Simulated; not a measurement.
The system is Ni(100).

The structure is that after relaxation.

The cell holds 4 atoms: 4 Ni. Its edges and angles: a = 2.489 Å, b = 2.489 Å, c = 23.280 Å, α = 90.0°, β = 90.0°, γ = 90.0°. Vacuum lies along c.

```xyz
4
Lattice="2.4890 0.0000 0.0000 0.0000 2.4890 0.0000 0.0000 0.0000 23.2800" Properties=species:S:1:pos:R:3
Ni    1.2445    1.2445    9.0000
Ni    0.0000    0.0000   10.7600
Ni    1.2445    1.2445   12.5421
Ni    0.0000    0.0000   14.2356
```

Computed with an electronic-structure code: plane-wave DFT, PBE, built-in PAW. Settings: cutoff 420 eV, 12×12×1 k-mesh, smearing width 0.1 eV, collinear spin, metal Ni, face 100, adsorbate P, site hollow, 4 layers, coverage 0, PAW set soft 2, starting moments 0.7 0.7 0.7 0.7 μB. The run is spin-polarised. Values taken over the cell's volume include its vacuum.

Running mean over 1.76 Å of the planar mean; the ramp of the sawtooth is left out.

What does the calculation give for the electron's electrostatic potential energy less the Fermi level against z?

In the vacuum the potential turns flat, and its height over the Fermi level, 4.88 eV, is the work function of the face beside that plateau.

Table of electron's electrostatic potential energy less the Fermi level by z:

| z (Å) | electron's electrostatic potential energy less the Fermi level (eV) |
| --- | --- |
| 3.0 | 4.88 |
| 3.5 | 4.88 |
| 4.0 | 4.88 |
| 4.5 | 4.88 |
| 5.0 | 4.88 |
| 5.5 | 4.87 |
| 6.0 | 4.84 |
| 6.5 | 4.74 |
| 7.0 | 4.38 |
| 7.5 | 2.92 |
| 8.0 | -1.70 |
| 8.5 | -7.37 |
| 9.0 | -9.86 |
| 9.5 | -10.2 |
| 10.0 | -10.3 |
| 10.5 | -10.3 |
| 11.0 | -10.3 |
| 11.5 | -10.1 |
| 12.0 | -10.2 |
| 12.5 | -10.4 |
| 13.0 | -10.9 |
| 13.5 | -11.0 |
| 14.0 | -10.5 |
| 14.5 | -9.08 |
| 15.0 | -4.60 |
| 15.5 | 1.15 |
| 16.0 | 3.97 |
| 16.5 | 4.63 |
| 17.0 | 4.81 |
| 17.5 | 4.86 |
| 18.0 | 4.88 |
| 18.5 | 4.88 |
| 19.0 | 4.88 |
| 19.5 | 4.88 |
| 20.0 | 4.88 |

Measured cost of this study's runs, whether or not they are used above (PBE, spin-polarised, cutoff 420 eV), all on 4 threads of Arm Neoverse V2, shared host:

| run | formula | atoms | k-mesh | wall time |
| --- | --- | --- | --- | --- |
| relaxation of atoms | Ni | 4 | 12×12×1 | 40 s |
| relaxation of atoms | Ni36P | 37 | 4×4×1 | 46 min |
| relaxation of atoms and DOS | Ni16P | 17 | 6×6×1 | 9.4 min |
| relaxation of atoms and DOS | Ni8P | 18 | 6×6×1 | 9.5 min |
| relaxation of atoms | Ni4P | 5 | 12×12×1 | 72 s |

[Logs are printed without paths, hosts, clocks, repeated set-up lines and the standing remarks that a program may print on its own settings, such as how far it seeks lower states.]

[Hosts, paths, dates, database ids (printed as entryN), source tags and the programs' standing remarks are cut or masked in the printed files.]

[Maps of the electrostatic potential energy from the program leave out the sawtooth potential of an applied field or a dipole correction, so their vacuum need not be flat; planar profiles and work functions include it.]
